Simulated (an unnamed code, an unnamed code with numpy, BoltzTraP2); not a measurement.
# Band extrema and thermoelectric coefficients of MgTlBr3 (invented, perovskite type), part 2 of 3

How do electrons and holes move in MgTlBr3 (invented, perovskite type)? Find the band edges, their curvature and the transport coefficients against doping.

unnamed code; DFT PBEsol, scalar-relativistic, plane waves, PAW.

So far, gap on the ground-state mesh (eV): step 2 (a first look on a coarse mesh) 2.60; step 3 (relaxing cell and atoms, smearing width 0.02 eV) 2.85. The relaxed cell has a = 5.234 Å (conventional setting).

## (5) Bands over the whole zone

A mesh of 10×10×10 points at fixed density shows where the extrema lie and feeds the interpolation.

File input.yaml:

```yaml
crystal:
  lattice:
    - [5.2344102819, 0.0, 0.0]
    - [0.0, 5.2344102819, 0.0]
    - [0.0, 0.0, 5.2344102819]
  atoms:
    - { symbol: Tl, position: [0.0, 0.0, 0.0] }
    - { symbol: Mg, position: [0.5, 0.5, 0.5] }
    - { symbol: Br, position: [0.5, 0.5, 0.0] }
    - { symbol: Br, position: [0.5, 0.0, 0.5] }
    - { symbol: Br, position: [0.0, 0.5, 0.5] }
kpoints:
  mp_grid: { grid: [4, 4, 4] }
  band_path:
    path:
      - [[0.0, 0.0, 0.0], [0.0, 0.5, 0.0], [0.5, 0.5, 0.0], [0.0, 0.0, 0.0], [0.5, 0.5, 0.5], [0.0, 0.5, 0.0]]
      - [[0.5, 0.5, 0.5], [0.5, 0.5, 0.0]]
    npoints: 8
hamiltonian:
  xc: pbesol
scf:
  occupations: { method: gaussian, width: 0.01 }
  n_extra_bands: 11
output:
  eigenvalues: true
  boltztrap: { nscf_kmesh: [10, 10, 10] }
checkpoint:
  read: start.run
  write: ck
  compress: false
  write_wavefunctions: false
  write_every: 100000
```

The run is started by

```console
$ dft run input.yaml --threads 4 --pin off --max-ram 9216MiB --backend cpu --events-out ev --progress --plain --runs-dir out
```

Numbers of over 12 decimals in the logs are rounded to 6 here.

Output:

```text
Warning: checkpoint.read: basis.xc_grid differs: saved 2, current 1 (points along each axis for each point of the dense box; where the key is left out runs that use forces, runs that use the stress, dielectric runs by a finite field, finite-displacement phonons, runs of phonons.displacement_patterns under a GGA or a meta-GGA, phonons by method: dfpt, dielectric runs by the response, runs on support functions, runs on [...]
[...]
Crystal: 5 atoms, lattice volume = 143.418 Å³
Basis set: ecut = 420 eV, 2801 PW (Γ)
Bands: 33, of which v1, the nominal top of the filled ones, is band 22 counted from 1 (21 counted from 0)
Symmetry: 48 space group operations
[...]
k-points: 10 of 64
[...]
SCF iter   3: F=-21422.924202 eV  HF=-21422.924202 eV  |F-HF|=4.00e-11  |Δ(HF+E_count)|=   1.92e-9  Δρ=4.93e-7  dr2=6.08e-10  ethr=1.15e-11  ⟨swp⟩=1.0  Hψ=870  notcnv=0
SCF 1 converged in 3 iterations: F = -21422.924202 eV  dr2 = 6.08e-10
[...]
NSCF: frozen V_eff on 50 k-points
[...]
SCF converged after 3 iterations
Free energy (F): -21422.924202 eV
[...]
Internal energy: -21422.924202 eV  (E = F + TS)
E sigma→0 (E₀):  -21422.924202 eV
Fermi energy:    5.154813 eV
[...]
--- Band table (eV; the first three rows and the last of 10) ---
  k-point 0: bands = [... 18 lower, 2.8466, 3.0656, 3.0656, 3.0656, 6.5815, 9.4420, 9.4420, 9.4420, ... 7 higher]
  k-point 1: bands = [... 18 lower, 2.7405, 2.9100, 3.0370, 3.0370, 7.5775, 7.9280, 8.9080, 8.9080, ... 7 higher]
  k-point 2: bands = [... 18 lower, 2.6412, 3.0749, 3.0851, 3.0851, 6.9258, 8.5575, 8.5575, 8.9120, ... 7 higher]
  k-point 9: bands = [... 18 lower, 2.5866, 3.7246, 3.7246, 3.7246, 9.3497, 9.3497, 9.3497, 9.5490, ... 7 higher]
```

It took 3.5 s on 4 threads of AMD EPYC 7R13 (Zen 3), shared host; peak memory 0.48 GiB.

Numbers from this step:

```yaml
free_energy: -21422.9242 eV
energy_per_atom: -4284.5848 eV
gap_on_the_ground_state_mesh: 2.853 eV
```

Electronic bands along the path, in eV, zero at the Fermi level of the run; v1 is the highest filled band, c1 the lowest empty one:

| point | v4 | v3 | v2 | v1 | c1 | c2 | c3 | c4 |
| --- | --- | --- | --- | --- | --- | --- | --- | --- |
| Γ | -2.31 | -2.09 | -2.09 | -2.09 | 1.43 | 4.29 | 4.29 | 4.29 |
| halfway | -2.41 | -2.25 | -2.12 | -2.12 | 2.42 | 2.77 | 3.75 | 3.75 |
| X | -2.51 | -2.08 | -2.07 | -2.07 | 1.77 | 3.40 | 3.40 | 3.76 |
| halfway | -2.39 | -2.38 | -2.35 | -1.84 | 2.45 | 2.91 | 3.27 | 4.27 |
| M | -2.75 | -2.71 | -2.58 | -1.43 | 2.50 | 3.20 | 3.20 | 5.45 |
| halfway | -2.40 | -2.38 | -2.20 | -1.93 | 2.56 | 3.08 | 3.29 | 3.51 |
| Γ | -2.31 | -2.09 | -2.09 | -2.09 | 1.43 | 4.29 | 4.29 | 4.29 |
| halfway | -2.52 | -1.91 | -1.90 | -1.90 | 2.16 | 3.39 | 3.69 | 3.69 |
| R | -2.57 | -1.43 | -1.43 | -1.43 | 4.20 | 4.20 | 4.20 | 4.39 |
| halfway | -2.82 | -2.03 | -1.87 | -1.76 | 2.81 | 2.92 | 3.84 | 4.30 |
| X | -2.51 | -2.08 | -2.07 | -2.07 | 1.77 | 3.40 | 3.40 | 3.76 |
| jump to R | -2.57 | -1.43 | -1.43 | -1.43 | 4.20 | 4.20 | 4.20 | 4.39 |
| halfway | -2.58 | -1.89 | -1.89 | -1.43 | 3.34 | 3.56 | 3.56 | 5.00 |
| M | -2.75 | -2.71 | -2.58 | -1.43 | 2.50 | 3.20 | 3.20 | 5.45 |

The path shows an indirect gap of 2.85 eV (valence top at M, conduction bottom at Γ). The least direct gap is 3.52 eV.

## (6) Curvature at the band edges

Central differences along 13 directions give the curvature at each extremum. Two step lengths are used, which the caption names.

input.yaml, the sections that differ from step 5:

```yaml
kpoints:
  mp_grid: { grid: [4, 4, 4] }
output:
  eigenvalues: true
  eigenstates:
    kpoints:
      - [0.0, 0.0, 0.0]
      - [0.006664658, 0.0, 0.0]
      - [0.0, 0.006664658, 0.0]
      - [0.0, 0.0, 0.006664658]
      - [0.004712625, 0.004712625, 0.0]
      - [0.004712625, -0.004712625, 0.0]
      - [0.004712625, 0.0, 0.004712625]
      - [0.004712625, 0.0, -0.004712625]
      [... 151 more points cut here ...]
# crystal, hamiltonian, scf, checkpoint: as in step 5
```

Output:

```text
[...]
Crystal: 5 atoms, lattice volume = 143.418 Å³
Basis set: ecut = 420 eV, 2801 PW (Γ)
Bands: 33, of which v1, the nominal top of the filled ones, is band 22 counted from 1 (21 counted from 0)
Symmetry: 48 space group operations
[...]
k-points: 10 of 64
[...]
SCF iter   3: F=-21422.924202 eV  HF=-21422.924202 eV  |F-HF|=4.00e-11  |Δ(HF+E_count)|=   1.92e-9  Δρ=4.93e-7  dr2=6.08e-10  ethr=1.15e-11  ⟨swp⟩=1.0  Hψ=870  notcnv=0
SCF 1 converged in 3 iterations: F = -21422.924202 eV  dr2 = 6.08e-10
[...]
SCF converged after 3 iterations
Free energy (F): -21422.924202 eV
[...]
Internal energy: -21422.924202 eV  (E = F + TS)
E sigma→0 (E₀):  -21422.924202 eV
Fermi energy:    5.154813 eV
[...]
--- Band table (eV; the first three rows and the last of 10) ---
  k-point 0: bands = [... 18 lower, 2.8466, 3.0656, 3.0656, 3.0656, 6.5815, 9.4420, 9.4420, 9.4420, ... 7 higher]
  k-point 1: bands = [... 18 lower, 2.7405, 2.9100, 3.0370, 3.0370, 7.5775, 7.9280, 8.9080, 8.9080, ... 7 higher]
  k-point 2: bands = [... 18 lower, 2.6412, 3.0749, 3.0851, 3.0851, 6.9258, 8.5575, 8.5575, 8.9120, ... 7 higher]
  k-point 9: bands = [... 18 lower, 2.5866, 3.7246, 3.7246, 3.7246, 9.3497, 9.3497, 9.3497, 9.5490, ... 7 higher]
```

Wall time 5 s (4 threads); peak memory 0.67 GiB; 19 s of CPU time.

This step gave:

* gap: 2.853 eV
* least direct gap at the extrema: 3.516 eV

Principal masses from central differences at 0.008 and 0.03 1/Å; none where several bands meet, where no mass tensor could be fitted or where the gap at the point is too small for a parabola. Band extrema:

| band | point | k1 | k2 | k3 | valleys in the zone | degeneracy | E - E_VBM (eV) | direct gap there (eV) | m1 (m_e) | m2 (m_e) | m3 (m_e) | DOS mass of one valley (m_e) | conductivity mass (m_e) | non-parabolicity (1/eV) |
| --- | --- | --- | --- | --- | --- | --- | --- | --- | --- | --- | --- | --- | --- | --- |
| conduction | Γ | 0 | 0 | 0 | 1 | 1 | 2.853 | 3.516 | 0.281 | 0.281 | 0.281 | 0.281 | 0.281 | - |
| conduction | X | 0 | 0 | -0.5 | 3 | 1 | 3.198 | 3.841 | 0.294 | 0.411 | 0.411 | 0.368 | 0.363 | - |
| valence | M | 0 | -0.5 | -0.5 | 3 | 1 | 0 | 3.924 | - | - | - | - | - | - |

Cartesian directions of the cell. Directional masses, by row:

| band | point | branch from the edge | offset from the edge (eV) | m along 100 (m_e) | m along 010 (m_e) | m along 001 (m_e) | m along 110 (m_e) | m along 101 (m_e) | m along 011 (m_e) | m along 111 (m_e) |
| --- | --- | --- | --- | --- | --- | --- | --- | --- | --- | --- |
| conduction | Γ | 1 | 0 | 0.281 | 0.281 | 0.281 | 0.281 | 0.281 | 0.281 | 0.281 |
| conduction | X | 1 | 0 | 0.411 | 0.411 | 0.294 | 0.411 | 0.343 | 0.343 | 0.363 |
| valence | M | 1 | 0 | - | 0.729 | 0.729 | 1.45 | 1.45 | 0.731 | 1.09 |

The band alignment (eV, zero at the valence-band maximum):

|  | energy (eV) |
| --- | --- |
| conduction Γ | 2.85 |
| conduction X | 3.20 |
| valence M | 0.00 |

The refined gap is 2.853 eV, within a few meV of the value on the ground-state mesh. Spin–orbit coupling is left out, and with these heavy atoms it can move the edges and change the masses.

## (7) Boltzmann transport at constant relaxation time

The bands are interpolated by star functions and summed on a fine mesh. With rigid bands and one relaxation time τ, the Seebeck coefficient is free of τ and the conductivities scale with it.

This step: DFT PBEsol, scalar-relativistic, plane waves, PAW (unnamed code with numpy post-processing).

This step gave:

| Property | Result |
| --- | --- |
| hole density-of-states mass at 300 K | 6.74 m_e, all valleys |
| electron density-of-states mass at 300 K | 0.275 m_e, all valleys; rough where light |
| gap used | 2.853 eV |

Rigid bands, constant relaxation time; rows that the mesh does not resolve are left out; x, y and z agree. Transport, by row, the first 40 of 48 rows:

| T (K) | doping (cm^-3, + holes) | mu - E_VBM (eV) | S x (uV/K) | sigma/tau x (1/(Ω m s)) | kappa_e/tau x (W/(m K s)) | S² sigma/tau x (W/(m K² s)) | R_H, B along z (cm³/C) | Lorenz number (1e-8 V²/K²) | conductivity mass (m_e) | minority/majority carriers | mean S with tau ~ 1/DOS (uV/K) |
| --- | --- | --- | --- | --- | --- | --- | --- | --- | --- | --- | --- |
| 300 | -1.00e21 | 3.482 | -25.5 | 7.08e19 | 5.13e14 | 4.61e10 | -0.00604 | 2.42 | 0.398 | 1.40e-59 | -4.9 |
| 300 | -3.00e20 | 3.269 | -48.2 | 2.46e19 | 1.83e14 | 5.71e10 | -0.0209 | 2.48 | 0.344 | 1.80e-55 | 1 |
| 300 | -1.00e20 | 3.103 | -47.4 | 8.57e18 | 6.31e13 | 1.93e10 | -0.0621 | 2.45 | 0.329 | 3.30e-52 | -26.3 |
| 300 | -3.00e19 | 2.968 | -89.8 | 2.63e18 | 1.77e13 | 2.12e10 | -0.208 | 2.25 | 0.322 | 2.10e-49 | -55.1 |
| 300 | -1.00e19 | 2.902 | -152.2 | 9.16e17 | 5.69e12 | 2.12e10 | -0.624 | 2.07 | 0.308 | 7.90e-48 | -108.5 |
| 300 | -3.00e18 | 2.856 | -240.2 | 2.83e17 | 1.66e12 | 1.63e10 | -2.08 | 1.96 | 0.299 | 1.60e-46 | -191.1 |
| 300 | -1.00e18 | 2.822 | -329.7 | 9.53e16 | 5.49e11 | 1.04e10 | -6.25 | 1.92 | 0.296 | 1.70e-45 | -278 |
| 300 | -1.00e17 | 2.761 | -525.7 | 9.58e15 | 5.45e10 | 2.65e9 | -62.5 | 1.9 | 0.294 | 1.80e-43 | -472.5 |
| 300 | 1.00e17 | 0.2168 | 894.4 | 2.19e15 | 9.49e9 | 1.76e9 | 49.9 | 1.44 | 1.28 | 1.80e-43 | 883.6 |
| 300 | 1.00e18 | 0.1573 | 696 | 2.19e16 | 9.49e10 | 1.06e10 | 4.99 | 1.44 | 1.28 | 1.80e-45 | 685.2 |
| 300 | 3.00e18 | 0.1288 | 601.4 | 6.58e16 | 2.85e11 | 2.38e10 | 1.66 | 1.44 | 1.28 | 2.00e-46 | 590.6 |
| 300 | 1.00e19 | 0.0975 | 497.6 | 2.19e17 | 9.51e11 | 5.43e10 | 0.499 | 1.45 | 1.29 | 1.80e-47 | 486.9 |
| 300 | 3.00e19 | 0.0685 | 403 | 6.57e17 | 2.87e12 | 1.07e11 | 0.166 | 1.45 | 1.29 | 2.00e-48 | 392.4 |
| 300 | 1.00e20 | 0.0355 | 299.6 | 2.18e18 | 9.70e12 | 1.95e11 | 0.05 | 1.48 | 1.29 | 1.70e-49 | 289.2 |
| 300 | 3.00e20 | 0.0013 | 206.1 | 6.44e18 | 3.03e13 | 2.73e11 | 0.0167 | 1.57 | 1.31 | 1.50e-50 | 196.4 |
| 300 | 1.00e21 | -0.0517 | 110.1 | 2.03e19 | 1.12e14 | 2.46e11 | 0.00504 | 1.84 | 1.39 | 5.70e-52 | 102.4 |
| 600 | -1.00e21 | 3.467 | -55.6 | 6.86e19 | 9.93e14 | 2.12e11 | -0.00602 | 2.41 | 0.411 | 7.10e-30 | -3.1 |
| 600 | -3.00e20 | 3.251 | -87.5 | 2.41e19 | 3.64e14 | 1.85e11 | -0.0208 | 2.52 | 0.351 | 1.60e-27 | -1.5 |
| 600 | -1.00e20 | 3.085 | -105.6 | 8.48e18 | 1.35e14 | 9.45e10 | -0.0623 | 2.65 | 0.332 | 1.20e-25 | -40.9 |
| 600 | -3.00e19 | 2.946 | -163.3 | 2.61e18 | 3.64e13 | 6.95e10 | -0.208 | 2.32 | 0.324 | 5.70e-24 | -106.3 |
| 600 | -1.00e19 | 2.862 | -241.3 | 8.86e17 | 1.16e13 | 5.16e10 | -0.624 | 2.18 | 0.318 | 8.60e-23 | -182 |
| 600 | -3.00e18 | 2.79 | -338.4 | 2.69e17 | 3.41e12 | 3.08e10 | -2.08 | 2.12 | 0.315 | 1.20e-21 | -277.5 |
| 600 | -1.00e18 | 2.73 | -431.1 | 8.99e16 | 1.13e12 | 1.67e10 | -6.25 | 2.1 | 0.314 | 1.10e-20 | -369.7 |
| 600 | -1.00e17 | 2.61 | -628.6 | 9.00e15 | 1.13e11 | 3.56e9 | -62.5 | 2.09 | 0.313 | 1.10e-18 | -566.9 |
| 600 | 1.00e17 | 0.4734 | 958.6 | 2.00e15 | 1.73e10 | 1.84e9 | 49.9 | 1.44 | 1.41 | 1.10e-18 | 947 |
| 600 | 1.00e18 | 0.3544 | 760.1 | 2.00e16 | 1.73e11 | 1.16e10 | 4.99 | 1.44 | 1.41 | 1.10e-20 | 748.6 |
| 600 | 3.00e18 | 0.2975 | 665.5 | 6.00e16 | 5.18e11 | 2.66e10 | 1.66 | 1.44 | 1.41 | 1.30e-21 | 653.9 |
| 600 | 1.00e19 | 0.2351 | 561.8 | 2.00e17 | 1.73e12 | 6.31e10 | 0.499 | 1.44 | 1.41 | 1.10e-22 | 550.2 |
| 600 | 3.00e19 | 0.1778 | 467.1 | 6.00e17 | 5.19e12 | 1.31e11 | 0.166 | 1.44 | 1.41 | 1.20e-23 | 455.6 |
| 600 | 1.00e20 | 0.1137 | 363.6 | 1.99e18 | 1.74e13 | 2.63e11 | 0.0499 | 1.46 | 1.41 | 1.10e-24 | 352.1 |
| 600 | 3.00e20 | 0.0518 | 269.6 | 5.92e18 | 5.32e13 | 4.30e11 | 0.0166 | 1.5 | 1.43 | 1.10e-25 | 258.1 |
| 600 | 1.00e21 | -0.0295 | 168.8 | 1.91e19 | 1.87e14 | 5.45e11 | 0.00494 | 1.63 | 1.47 | 6.80e-27 | 157.3 |
| 900 | -1.00e21 | 3.44 | -83.1 | 6.46e19 | 1.31e15 | 4.46e11 | -0.00607 | 2.26 | 0.436 | 8.10e-20 | -2.3 |
| 900 | -3.00e20 | 3.221 | -124.1 | 2.32e19 | 5.22e14 | 3.57e11 | -0.0208 | 2.5 | 0.365 | 4.60e-18 | -17.7 |
| 900 | -1.00e20 | 3.052 | -162.2 | 8.25e18 | 2.01e14 | 2.17e11 | -0.0625 | 2.71 | 0.342 | 1.20e-16 | -66.9 |
| 900 | -3.00e19 | 2.905 | -230.8 | 2.55e18 | 5.97e13 | 1.36e11 | -0.208 | 2.6 | 0.332 | 2.70e-15 | -146.4 |
| 900 | -1.00e19 | 2.8 | -313.4 | 8.60e17 | 1.96e13 | 8.45e10 | -0.625 | 2.53 | 0.328 | 3.10e-14 | -230.9 |
| 900 | -3.00e18 | 2.7 | -412.6 | 2.59e17 | 5.82e12 | 4.42e10 | -2.08 | 2.49 | 0.326 | 3.80e-13 | -330.6 |
| 900 | -1.00e18 | 2.613 | -506 | 8.66e16 | 1.93e12 | 2.22e10 | -6.25 | 2.48 | 0.325 | 3.50e-12 | -424 |
| 900 | -1.00e17 | 2.433 | -703.8 | 8.67e15 | 1.93e11 | 4.29e9 | -62.5 | 2.48 | 0.325 | 3.60e-10 | -621.9 |

Mean of the diagonal. Table of Seebeck coefficient by p-type doping:

| p-type doping (cm^-3) | 300 K (μV/K) | 600 K (μV/K) | 900 K (μV/K) |
| --- | --- | --- | --- |
| 1.0e17 | 894 | 959 | 997 |
| 1.0e18 | 696 | 760 | 798 |
| 3.0e18 | 601 | 666 | 704 |
| 1.0e19 | 498 | 562 | 600 |
| 3.0e19 | 403 | 467 | 505 |
| 1.0e20 | 300 | 364 | 402 |
| 3.0e20 | 206 | 270 | 307 |
| 1.0e21 | 110 | 169 | 206 |

The density of states has structure finer than the step of the table below, so its rows give means over 0.1 eV, whole bins alone (the curve runs from -1.5 to 4.34 eV). Peaks (eV: height): -1.32: 11.3, -0.88: 11.7, -0.74: 15.3, -0.68: 13.8, 3.88: 4.07, 4.28: 3.63.

The density of states by energy, zero at the valence-band maximum; means over each step:

energy (eV), density of states (states/eV/cell) and a bar:
```
     -1.4        6.3 ###############
     -1.3       10.1 ########################
     -1.2        6.5 ################
     -1.1        5.5 #############
     -1.0        6.8 ################
     -0.9        9.5 #######################
     -0.8        9.6 #######################
     -0.7       12.5 ##############################
     -0.6        8.6 #####################
     -0.5        6.1 ###############
     -0.4        4.3 ##########
     -0.3        3.7 #########
     -0.2        3.2 ########
     -0.1        3.0 #######
      0.0        1.2 ###
      0.1        0.0 
      0.2        0.0 
      0.3        0.0 
      0.4        0.0 
      0.5        0.0 
      0.6        0.0 
      0.7        0.0 
      0.8        0.0 
      0.9        0.0 
      1.0        0.0 
      1.1        0.0 
      1.2        0.0 
      1.3        0.0 
      1.4        0.0 
      1.5        0.0 
      1.6        0.0 
      1.7        0.0 
      1.8        0.0 
      1.9        0.0 
      2.0        0.0 
      2.1        0.0 
      2.2        0.0 
      2.3        0.0 
      2.4        0.0 
      2.5        0.0 
      2.6        0.0 
      2.7        0.0 
      2.8        0.0 
      2.9        0.0 
      3.0        0.1 
      3.1        0.1 
      3.2        0.2 
      3.3        0.4 #
      3.4        0.5 #
      3.5        0.7 ##
      3.6        1.2 ###
      3.7        2.7 #######
      3.8        3.0 #######
      3.9        3.1 #######
      4.0        2.3 ######
      4.1        2.3 ######
      4.2        2.4 ######
```

Settings: bands on 10×10×10 points, 416 star functions (5 a point), sums on 70×70×70; no shift of the gap.

The thermal density-of-states mass of electrons, 0.28 mₑ, agrees with 0.28 mₑ from the curvature and the valley count.

[end of part 2 of 3]

[Launcher and loader lines and one remark on files are left out of these logs.]

[Logs are printed without paths, hosts, clocks, repeated set-up lines and the standing remarks that a program may print on its own settings, such as how far it seeks lower states.]

[Hosts, paths, dates, database ids (printed as entryN), source tags and the programs' standing remarks are cut or masked in the printed files.]
